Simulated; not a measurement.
## Ionisation potential and electron affinity of WSeS (2H monolayer (Janus))

Aim: where the band edges of WSeS (2H monolayer (Janus)) lie below the vacuum, level by level.

Calculated with an electronic-structure code; density functionals and G0W0, plane waves, PAW, Coulomb interaction cut off across the vacuum.

### 1. The starting structure

The cell holds 3 atoms: 1 W, 1 S and 1 Se. Its edges and angles: a = 3.207 Å, b = 3.207 Å, c = 29.700 Å, α = 90.0°, β = 90.0°, γ = 120.0°. Vacuum lies along c.

The structure was relaxed with PBEsol. The runs that relaxed it are not among those shown. Spin-orbit coupling is left out unless a step names it. The Coulomb interaction is cut off across the vacuum.

### 2. PBEsol, 9×9×1 mesh

The cheap functional maps the bands first; the places of the edges decide which points the dearer methods must see.

This step: DFT, PBEsol, plane waves, PAW; PAW set soft_1.

The input, input.yaml:

```yaml
crystal:
  lattice:
    - [3.2071974962, 0.0, 0.0]
    - [-1.6035987481, 2.7775145067, 0.0]
    - [0.0, 0.0, 29.7]
  atoms:
    - { symbol: W, position: [0.3333333333, 0.6666666667, 0.5029145149] }
    - { symbol: S, position: [0.6666666667, 0.3333333333, 0.5545391362] }
    - { symbol: Se, position: [0.6666666667, 0.3333333333, 0.4454608638] }
  periodic: [true, true, false]
kpoints:
  mp_grid: { grid: [9, 9, 1] }
  band_path:
    path:
      - [0, 0, 0]
      - [0.5, 0, 0]
      - [0.3333333333333, 0.3333333333333, 0]
      - [0, 0, 0]
    npoints: 10
hamiltonian:
  xc: pbesol
  pseudopotentials: { kind: paw, paw: { folder: soft_1 }, xc_functional: pbe }
scf:
  occupations: { method: fermi_dirac, width: 0.02 }
  n_extra_bands: 5
output:
  eigenvalues: true
  write_density: true
  write_potential: true
  elf: true
  volumetric_format: npy
```

On the command line:

```sh
$ dft run input.yaml --threads 8 --pin off --max-ram 17510MiB --backend cpu --events-out ev --progress --plain --runs-dir out
```

Numbers of over 12 decimals in the logs are rounded to 6 here.

The program printed:

```text
scf.n_extra_bands = 5 over 18 filled bands (N_el = 36.0): the run solves 23 bands
Engine: dft, x86_64-unknown-linux-gnu
Pseudopotentials: kind: paw
Pseudopotential: W, paw, valence charge 14, recommended cutoff 420 eV (normal), soft_1/W.paw
Pseudopotential: S, paw, valence charge 6, recommended cutoff 420 eV (normal), soft_1/S.paw
Pseudopotential: Se, paw, valence charge 16, recommended cutoff 420 eV (normal), soft_1/Se.paw
Functional definition: PBEsol
  exchange = pbesol_x
  correlation = pbesol_c
Crystal: 3 atoms, lattice volume = 264.569 Å³
Basis set: ecut = 420 eV, 5259 PW (Γ)
Bands: 23, of which v1, the nominal top of the filled ones, is band 18 counted from 1 (17 counted from 0)
Symmetry: 6 space group operations
Space group: P3m1 (ITA 156), of the structure as read, at distance tolerance 6.4e-5 Å
k-points: 12 of 81 (time reversal used)
Non-local potential: W, projectors of the file, l = 0: 3, l = 1: 2, l = 2: 2, l = 3: 1
Non-local potential: S, projectors of the file, l = 0: 2, l = 1: 2, l = 2: 1
Non-local potential: Se, projectors of the file, l = 0: 2, l = 1: 2, l = 2: 3, l = 3: 1
PAW form: soft (Blöchl's): semilocal exchange-correlation on the pseudo side does not see the compensation charge
PAW frozen core: W, regenerated for the run's functional, and the local potential with it (the file was generated under x = pbe(κ = 0.804, μ = 0.219515), c = pbe(β = 0.066725))
PAW frozen core: S, regenerated for the run's functional, and the local potential with it (the file was generated under x = pbe(κ = 0.804, μ = 0.219515), c = pbe(β = 0.066725))
PAW frozen core: Se, regenerated for the run's functional, and the local potential with it (the file was generated under x = pbe(κ = 0.804, μ = 0.219515), c = pbe(β = 0.066725))
PAW one-centre angular grid: W, 590 points (default); XC on 64 Gauss nodes
PAW one-centre angular grid: S, 110 points (default); XC on 64 Gauss nodes
PAW one-centre angular grid: Se, 590 points (default); XC on 64 Gauss nodes
Initial density: superposition of atomic densities (neutral atoms: chi_scale 0, normalization atom)
Initial wavefunctions: pseudopotential atomic-orbital guess
Functional: x = pbesol(κ = 0.804, μ = 0.123457), c = pbesol(β = 0.046)
SCF iter   1: F=—  HF=-16569.303976 eV  |F-HF|=—  |Δ(HF+E_count)|=         —  Δρ=1.83e-2  dr2=1.51e0  ethr=3.10e-3  ⟨swp⟩=18.8  Hψ=2577  notcnv=0
preconditioner: auto → Resta (q_TF=auto, 1.957 Å⁻¹)  ε∞=2.1  [insulator: Δε(μ)=1.761 eV  Ē_g=9.444 eV  σ=0.020 eV  W_gap=1.00  n_scr=18 (ndim 8)  ℏωp=9.7 eV  f_vac=0.758  D(μ)=0.00/eV (n_scr^D=0)  ε∞_Penn≈2.1  vacuum switching on, ρ_ref=6.5e-3 e/Å³]
SCF iter   2: F=—  HF=-16569.026188 eV  |F-HF|=—  |Δ(HF+E_count)|=   2.78e-1  Δρ=1.01e-2  dr2=1.33e0  ethr=3.10e-3  ⟨swp⟩=4.2  Hψ=625  notcnv=0  defer=12
SCF iter   3: F=—  HF=-16569.016878 eV  |F-HF|=—  |Δ(HF+E_count)|=   9.31e-3  Δρ=7.58e-3  dr2=1.38e0  ethr=3.10e-3  ⟨swp⟩=4.4  Hψ=489  notcnv=0  defer=12
SCF iter   4: F=—  HF=-16568.886145 eV  |F-HF|=—  |Δ(HF+E_count)|=   1.31e-1  Δρ=2.54e-3  dr2=1.14e-2  ethr=3.10e-3  ⟨swp⟩=3.3  Hψ=484  notcnv=0  defer=12
SCF iter   5: F=—  HF=-16568.890605 eV  |F-HF|=—  |Δ(HF+E_count)|=   4.46e-3  Δρ=1.71e-3  dr2=2.27e-2  ethr=3.18e-5  ⟨swp⟩=5.0  Hψ=773  notcnv=0  defer=12
SCF iter   6: F=—  HF=-16568.887113 eV  |F-HF|=—  |Δ(HF+E_count)|=   3.49e-3  Δρ=4.33e-4  dr2=7.92e-4  ethr=3.18e-5  ⟨swp⟩=3.8  Hψ=494  notcnv=0  defer=12
SCF iter   7: F=—  HF=-16568.887068 eV  |F-HF|=—  |Δ(HF+E_count)|=   4.52e-5  Δρ=1.30e-4  dr2=1.04e-4  ethr=2.20e-6  ⟨swp⟩=3.5  Hψ=640  notcnv=0  defer=12
SCF iter   8: F=—  HF=-16568.887052 eV  |F-HF|=—  |Δ(HF+E_count)|=   1.62e-5  Δρ=3.76e-5  dr2=5.39e-6  ethr=2.90e-7  ⟨swp⟩=3.4  Hψ=576  notcnv=0  defer=12
SCF iter   9: F=—  HF=-16568.886945 eV  |F-HF|=—  |Δ(HF+E_count)|=   1.07e-4  Δρ=8.01e-6  dr2=4.73e-7  ethr=1.50e-8  ⟨swp⟩=3.9  Hψ=662  notcnv=0  defer=12
SCF iter  10: F=-16568.886945 eV  HF=-16568.886945 eV  |F-HF|=1.60e-8  |Δ(HF+E_count)|=   1.19e-7  Δρ=2.32e-6  dr2=2.00e-8  ethr=2.78e-10  ⟨swp⟩=17.4  Hψ=1337  notcnv=0
SCF 1 converged in 10 iterations: F = -16568.886945 eV  dr2 = 2.00e-8
[...]
NSCF: frozen V_eff on 31 k-points
WARN: The output density's exchange-correlation potential varies sharply where the density is thin. Do not read a vacuum level from v_tot or v_xc, or from such a field of the output density. On a cell that repeats whose density bears no net charge and no dipole along the vacuum's axis use v_es (v_loc + v_h of the components); under efield.dipole_correction with no amplitude use v_es + v_field, which holds any externa [...]
SCF converged after 10 iterations
Free energy (F): -16568.886945 eV
Harris-Foulkes:  -16568.886945 eV  (|F-HF|=1.60e-8)
Internal energy: -16568.886945 eV  (E = F + TS)
E sigma→0 (E₀):  -16568.886945 eV
Fermi energy:    -4.547468 eV
--- Per-component energies (eV) ---
  E_band       = -1144.175570
  E_kinetic    = 640.148486
  E_local      = -81549.564962  (includes V_loc(G=0)·N_el)
  E_nonlocal   = -340.660324
  E_hartree    = 40436.943781
  E_xc         = -439.313847
  E_vxc        = -405.122872  (∫ρ·V_xc dr)
  E_paw        = -11129.597467  (= ΣΔE_a)
  E_vpaw       = -362.841412  (= ΣTr[D̂ρ^β])
  E_aug_tail   = -0.000210  (compensation charges beyond the density's cutoff)
  E_ewald      = 35811.865338
  E_core_change = 1.292259  (= ΣΔE_core)
  E_smearing   = -0.000000  (= −TS)
  E_closure    = 0.000000  (closes the sum)
  Σ components = -16568.886945   (vs F -16568.886945, Δ=0.00e0)
--- Band table (eV; the first three rows and the last of 12) ---
  k-point 0: bands = [... 14 lower, -7.7596, -6.6847, -6.6847, -5.5990, -2.4199, -2.4199, -2.1497, -2.1497, ... 1 higher]
  k-point 1: bands = [... 14 lower, -8.0048, -6.9438, -6.7336, -5.6756, -2.8389, -2.6026, -2.4155, -2.0325, ... 1 higher]
  k-point 2: bands = [... 14 lower, -7.9593, -7.1074, -7.0739, -6.1466, -3.3835, -2.7858, -2.4279, -1.4048, ... 1 higher]
  k-point 11: bands = [... 14 lower, -9.2680, -8.7820, -7.8102, -5.4617, -3.6306, -2.3698, -1.5478, 0.0024, ... 1 higher]
```

Wall time 2.1 s (8 threads of AMD EPYC 9B14 (Zen 4), shared host); peak memory 0.76 GiB; 14 s of CPU time.

In the SCF lines HF is the Harris–Foulkes energy and dr2 the Hartree energy of the density residual, in eV; the loop may stop once dr2 is under the threshold and the program's other checks hold. Hψ counts applications of the Hamiltonian.

This step gave:

| Quantity | Value |
| --- | --- |
| filled bands | 18 |
| gap | 1.826 eV |
| valence top at | K |
| conduction bottom at | k = (0.167, 0.167, 0.000) |
| least direct gap | 1.831 eV |
| cell height | 29.7 Å |
| thickness between outer atoms | 3.240 Å |
| ionisation potential (top face) | 5.818 eV |
| electron affinity (top face) | 3.992 eV |

The gap is indirect, with the least direct gap 0.005 eV higher.

Table of planar mean of the electrostatic potential energy by height above the sheet's middle:

| height above the sheet's middle (Å) | planar mean of the electrostatic potential energy (eV) |
| --- | --- |
| -8.5 | -0.356 |
| -8.0 | -0.356 |
| -7.5 | -0.356 |
| -7.0 | -0.356 |
| -6.5 | -0.356 |
| -6.0 | -0.357 |
| -5.5 | -0.357 |
| -5.0 | -0.359 |
| -4.5 | -0.367 |
| -4.0 | -0.400 |
| -3.5 | -0.554 |
| -3.0 | -1.26 |
| -2.5 | -4.60 |
| -2.0 | -9.05 |
| -1.5 | -9.22 |
| -1.0 | -10.9 |
| -0.5 | -14.7 |
| 0.0 | -19.6 |
| 0.5 | -17.2 |
| 1.0 | -12.6 |
| 1.5 | -14.0 |
| 2.0 | -11.0 |
| 2.5 | -2.86 |
| 3.0 | -0.292 |
| 3.5 | 0.221 |
| 4.0 | 0.328 |
| 4.5 | 0.350 |
| 5.0 | 0.355 |
| 5.5 | 0.356 |
| 6.0 | 0.356 |
| 6.5 | 0.356 |
| 7.0 | 0.356 |
| 7.5 | 0.356 |
| 8.0 | 0.356 |
| 8.5 | 0.356 |

### 3. r2SCAN, 9×9×1 mesh

r2SCAN sits between gradient functionals and hybrids in what it does to gaps, at little more than semilocal cost.

This step: DFT, r2SCAN, plane waves, PAW; PAW set soft_1.

The input, input.yaml:

```yaml
crystal:
  lattice:
    - [3.2071974962, 0.0, 0.0]
    - [-1.6035987481, 2.7775145067, 0.0]
    - [0.0, 0.0, 29.7]
  atoms:
    - { symbol: W, position: [0.3333333333, 0.6666666667, 0.5029145149] }
    - { symbol: S, position: [0.6666666667, 0.3333333333, 0.5545391362] }
    - { symbol: Se, position: [0.6666666667, 0.3333333333, 0.4454608638] }
  periodic: [true, true, false]
kpoints:
  mp_grid: { grid: [9, 9, 1] }
  band_path:
    path:
      - [0.0, 0.0, 0.0]
      - [0.5, 0.0, 0.0]
      - [0.3333333333, 0.3333333333, 0.0]
      - [0.1666666667, 0.1666666667, 0.0]
    npoints: 1
hamiltonian:
  xc: r2scan
  pseudopotentials: { kind: paw, paw: { folder: soft_1 } }
scf:
  occupations: { method: fixed }
  n_extra_bands: 5
output:
  eigenvalues: true
```

The program printed:

```text
[...]
Crystal: 3 atoms, lattice volume = 264.569 Å³
Basis set: ecut = 500 eV, 6715 PW (Γ), exchange–correlation on 96×96×900 points (64 copies of the dense FFT grid, shifted against one another)
Bands: 23, of which v1, the nominal top of the filled ones, is band 18 counted from 1 (17 counted from 0)
Symmetry: 6 space group operations
[...]
k-points: 12 of 81 (time reversal used)
[...]
SCF iter   1: F=—  HF=-16784.492776 eV  |F-HF|=—  |Δ(HF+E_count)|=         —  Δρ=1.82e-2  dr2=1.23e0  dr2_τ=6.03e-2  ethr=3.10e-3  ⟨swp⟩=7.2  Hψ=1567  notcnv=0  defer=35
[...]
SCF iter  10: F=-16784.399866 eV  HF=-16784.399866 eV  |F-HF|=2.65e-8  |Δ(HF+E_count)|=   2.39e-7  Δρ=1.72e-6  dr2=1.14e-8  dr2_τ=6.86e-10  ethr=2.78e-10  ⟨swp⟩=22.1  Hψ=2059  notcnv=0
SCF 1 converged in 10 iterations: F = -16784.399866 eV  dr2 = 1.14e-8
[...]
NSCF: frozen V_eff on 4 k-points
SCF converged after 10 iterations
Free energy (F): -16784.399866 eV
[...]
Internal energy: -16784.399866 eV  (E = F + TS)
E sigma→0 (E₀):  -16784.399866 eV
Fermi energy:    -5.607939 eV
[...]
--- Band table (eV; the first three rows and the last of 12) ---
  k-point 0: bands = [... 14 lower, -8.0470, -6.9238, -6.9238, -5.7322, -2.3880, -2.3880, -2.1638, -2.1638, ... 1 higher]
  k-point 1: bands = [... 14 lower, -8.3081, -7.1874, -6.9874, -5.8204, -2.8024, -2.5278, -2.4244, -2.0004, ... 1 higher]
  k-point 2: bands = [... 14 lower, -8.2659, -7.3650, -7.3411, -6.3085, -3.3443, -2.7990, -2.3057, -1.3518, ... 1 higher]
  k-point 11: bands = [... 14 lower, -9.6140, -9.0933, -8.1333, -5.6079, -3.6472, -2.2736, -1.4809, 0.1844, ... 1 higher]
```

Elapsed: 2.8 s, on 8 threads; peak memory 1.2 GiB; 18 s of CPU time.

This step gave:

```
gap                             : 1.961 eV
valence top at                  : K
conduction bottom at            : K
least direct gap                : 1.961 eV
cell height                     : 29.70 Å
thickness between outer atoms   : 3.240 Å
ionisation potential (top face) : 5.974 eV
electron affinity (top face)    : 4.013 eV
```

The gap stands +0.13 eV against PBEsol, and the conduction bottom moves to (0.333, 0.333, 0.000).

### 4. HSE06, 6×6×1 mesh

HSE06 mixes in a quarter of exact exchange at short range. Exchange couples all pairs of k points, which makes a full band path dear, so levels are read on the mesh and at chosen points.

This step: DFT, HSE06, plane waves, PAW; PAW set soft_1.

Edit input.yaml of step 3 so:

```diff
@@ -11,3 +11,3 @@
 kpoints:
-  mp_grid: { grid: [9, 9, 1] }
+  mp_grid: { grid: [6, 6, 1] }
   band_path:
@@ -20,3 +20,3 @@
 hamiltonian:
-  xc: r2scan
+  xc: hse06
   pseudopotentials: { kind: paw, paw: { folder: soft_1 } }
@@ -25,2 +25,3 @@
   n_extra_bands: 5
+  convergence: { dr2_threshold: 1.0e-10 }
 output:
```

The program printed:

```text
[...]
davidson cushion auto → on  (no smearing: the cushion is to keep the highest requested band from converging to the state above it; pin scf.eigensolver.cushion to override)
Crystal: 3 atoms, lattice volume = 264.569 Å³
Basis set: ecut = 420 eV, 5259 PW (Γ)
Bands: 23, of which v1, the nominal top of the filled ones, is band 18 counted from 1 (17 counted from 0)
Symmetry: 6 space group operations
[...]
k-points: 7 of 36 (time reversal used)
[...]
k-point 0: bands = [... 14 lower, -8.4700, -7.2046, -7.2046, -5.9780, -2.0582, -2.0582, -1.8144, -1.8144, ... 1 higher]
  k-point 1: bands = [... 14 lower, -8.6363, -7.6984, -7.4822, -6.2867, -2.9435, -2.3150, -2.2223, -1.2834, ... 1 higher]
  k-point 2: bands = [... 14 lower, -9.1276, -8.1528, -7.2976, -7.1714, -2.8443, -2.6093, -1.4059, -0.4173, ... 1 higher]
  k-point 6: bands = [... 14 lower, -10.1765, -9.6001, -8.5788, -5.7967, -3.4608, -1.9576, -1.1069, 0.6594, ... 1 higher]
  the weakly bound empty levels are not read free of the cell's end (exact_exchange)
[key lines of the parts left out:]
Free energy (F): -16762.053845 eV
Fermi energy:    -5.796654 eV
```

Run time: 25 s. Hardware: 8 threads; peak memory 3.5 GiB.

This step gave:

```
gap                             : 2.336 eV
valence top at                  : K
conduction bottom at            : K
least direct gap                : 2.336 eV
ionisation potential (top face) : 6.172 eV
electron affinity (top face)    : 3.836 eV
```

The gap stands +0.51 eV against PBEsol, and the conduction bottom moves to (0.333, 0.333, 0.000).

### 5. PBE0, 6×6×1 mesh

PBE0 keeps its quarter of exact exchange at all distances, which suits crystals with ε∞ near 4 best.

This step: DFT, PBE0, plane waves, PAW; PAW set soft_1.

Edit input.yaml of step 4 so:

```diff
@@ -20,3 +20,3 @@
 hamiltonian:
-  xc: hse06
+  xc: pbe0
   pseudopotentials: { kind: paw, paw: { folder: soft_1 } }
@@ -25,4 +25,7 @@
   n_extra_bands: 5
-  convergence: { dr2_threshold: 1.0e-10 }
 output:
   eigenvalues: true
+  write_density: true
+  write_potential: true
+  elf: true
+  volumetric_format: npy
```

The program printed:

```text
[...]
Crystal: 3 atoms, lattice volume = 264.569 Å³
Basis set: ecut = 420 eV, 5259 PW (Γ)
Bands: 23, of which v1, the nominal top of the filled ones, is band 18 counted from 1 (17 counted from 0)
Symmetry: 6 space group operations
[...]
k-points: 7 of 36 (time reversal used)
[...]
k-point 0: bands = [... 14 lower, -8.8639, -7.5596, -7.5596, -6.3338, -1.7010, -1.7010, -1.4462, -1.4462, ... 1 higher]
  k-point 1: bands = [... 14 lower, -9.0236, -8.0681, -7.8504, -6.6462, -2.5920, -1.9551, -1.8667, -0.9106, ... 1 higher]
  k-point 2: bands = [... 14 lower, -9.5164, -8.5373, -7.6672, -7.5512, -2.4804, -2.2530, -1.0376, -0.0344, ... 1 higher]
  k-point 6: bands = [... 14 lower, -10.5802, -9.9965, -8.9658, -6.1352, -3.1367, -1.5946, -0.7231, 1.0533, ... 1 higher]
  the weakly bound empty levels are not read free of the cell's end (exact_exchange)
[key lines of the parts left out:]
Free energy (F): -16759.705983 eV
Fermi energy:    -6.135245 eV
```

Elapsed: 24 s, on 8 threads; peak memory 3.5 GiB.

This step gave:

```yaml
gap: 2.999 eV
valence_top_at: K
conduction_bottom_at: K
least_direct_gap: 2.999 eV
ionisation_potential_top_face: 6.515 eV
electron_affinity_top_face: 3.516 eV
```

The gap stands +1.17 eV against PBEsol, and the conduction bottom moves to (0.333, 0.333, 0.000).

### 6. G0W0@PBEsol, 102 bands, 6×6×1 mesh

Now the one-shot GW correction: screening in the RPA, then the self-energy of the levels asked for. This step takes PAW set soft_1 files.

This step: G0W0 on PBEsol, plane waves, PAW; PAW set soft_1.

The input, input.yaml:

```yaml
crystal:
  lattice:
    - [3.2071974962, 0.0, 0.0]
    - [-1.6035987481, 2.7775145067, 0.0]
    - [0.0, 0.0, 29.7]
  atoms:
    - { symbol: W, position: [0.3333333333, 0.6666666667, 0.5029145149] }
    - { symbol: S, position: [0.6666666667, 0.3333333333, 0.5545391362] }
    - { symbol: Se, position: [0.6666666667, 0.3333333333, 0.4454608638] }
  periodic: [true, true, false]
kpoints:
  mp_grid: { grid: [6, 6, 1] }
hamiltonian:
  xc: pbesol
  pseudopotentials: { kind: paw, paw: { folder: soft_1 }, xc_functional: pbe }
scf:
  occupations: { method: fixed }
gw:
  n_empty_bands: 84
  ecut_chi: 27.0
  qp_bands: [v2, c2]
  qp_kpoints: band_edges
  screening: { model: contour_deformation }
```

The program printed:

```text
[...]
Crystal: 3 atoms, lattice volume = 264.569 Å³
Basis set: ecut = 420 eV, 5259 PW (Γ)
Bands: 22, of which v1, the nominal top of the filled ones, is band 18 counted from 1 (17 counted from 0)
Symmetry: 6 space group operations
[...]
k-points: 7 of 36 (time reversal used)
[...]
1    20     -2.6043   -14.1561    -3.1985   -18.5363  0.7406    -1.3580    -1.4227  root
[...]
6    17     -7.8083   -19.6668     3.0390   -16.7016  0.7158    -7.7347    -7.7345  root
     6    18     -5.4584   -18.6414     1.0687   -18.0485  0.7494    -4.9867    -4.9826  root
     6    19     -3.6286   -15.6056    -3.0494   -19.9345  0.7484    -2.2871    -2.3491  root
     6    20     -2.3676   -12.4122    -3.6471   -17.1885  0.7489    -1.1860    -1.2384  root
[key lines of the parts left out:]
SCF converged after 11 iterations
Free energy (F): -16568.884602 eV
Fermi energy:    -5.458432 eV
```

It took 8.6 s on 8 threads; peak memory 1.2 GiB; 50 s of CPU time.

Numbers from this step:

```yaml
bands_summed: 102
plane_waves_in_the_screening_matrix: 103
g0w0_gap_on_the_mesh: 2.419 eV
k_of_the_valence_top: 0.3333, 0.3333, 0
k_of_the_conduction_bottom: 0.1667, 0.1667, 0
starting_gap_on_the_mesh: 1.825 eV
least_direct_g0w0_gap_on_the_computed_points: 2.634 eV
```

The gap on the mesh goes from 1.83 eV to 2.42 eV, a correction of +0.59 eV. Between the two edge states, bare exchange in place of the xc potential would open the gap by 4.65 eV, and correlation takes back 4.06 eV.

(Part 1 of 2 ends here.)

[Paths, hosts, dates, memory and timing lines, banners, echoed tables and standing remarks are left out of the program output.]

[Logs are printed without paths, hosts, clocks, repeated set-up lines and the standing remarks that a program may print on its own settings, such as how far it seeks lower states.]

[Runs of the session that timed out or met a known fault of the program may be left out.]

[Cells called generated may have been cut or substituted from an entry of the Crystallography Open Database or the Materials Project.]

[Hosts, paths, dates, database ids (printed as entryN), source tags and the programs' standing remarks are cut or masked in the printed files.]
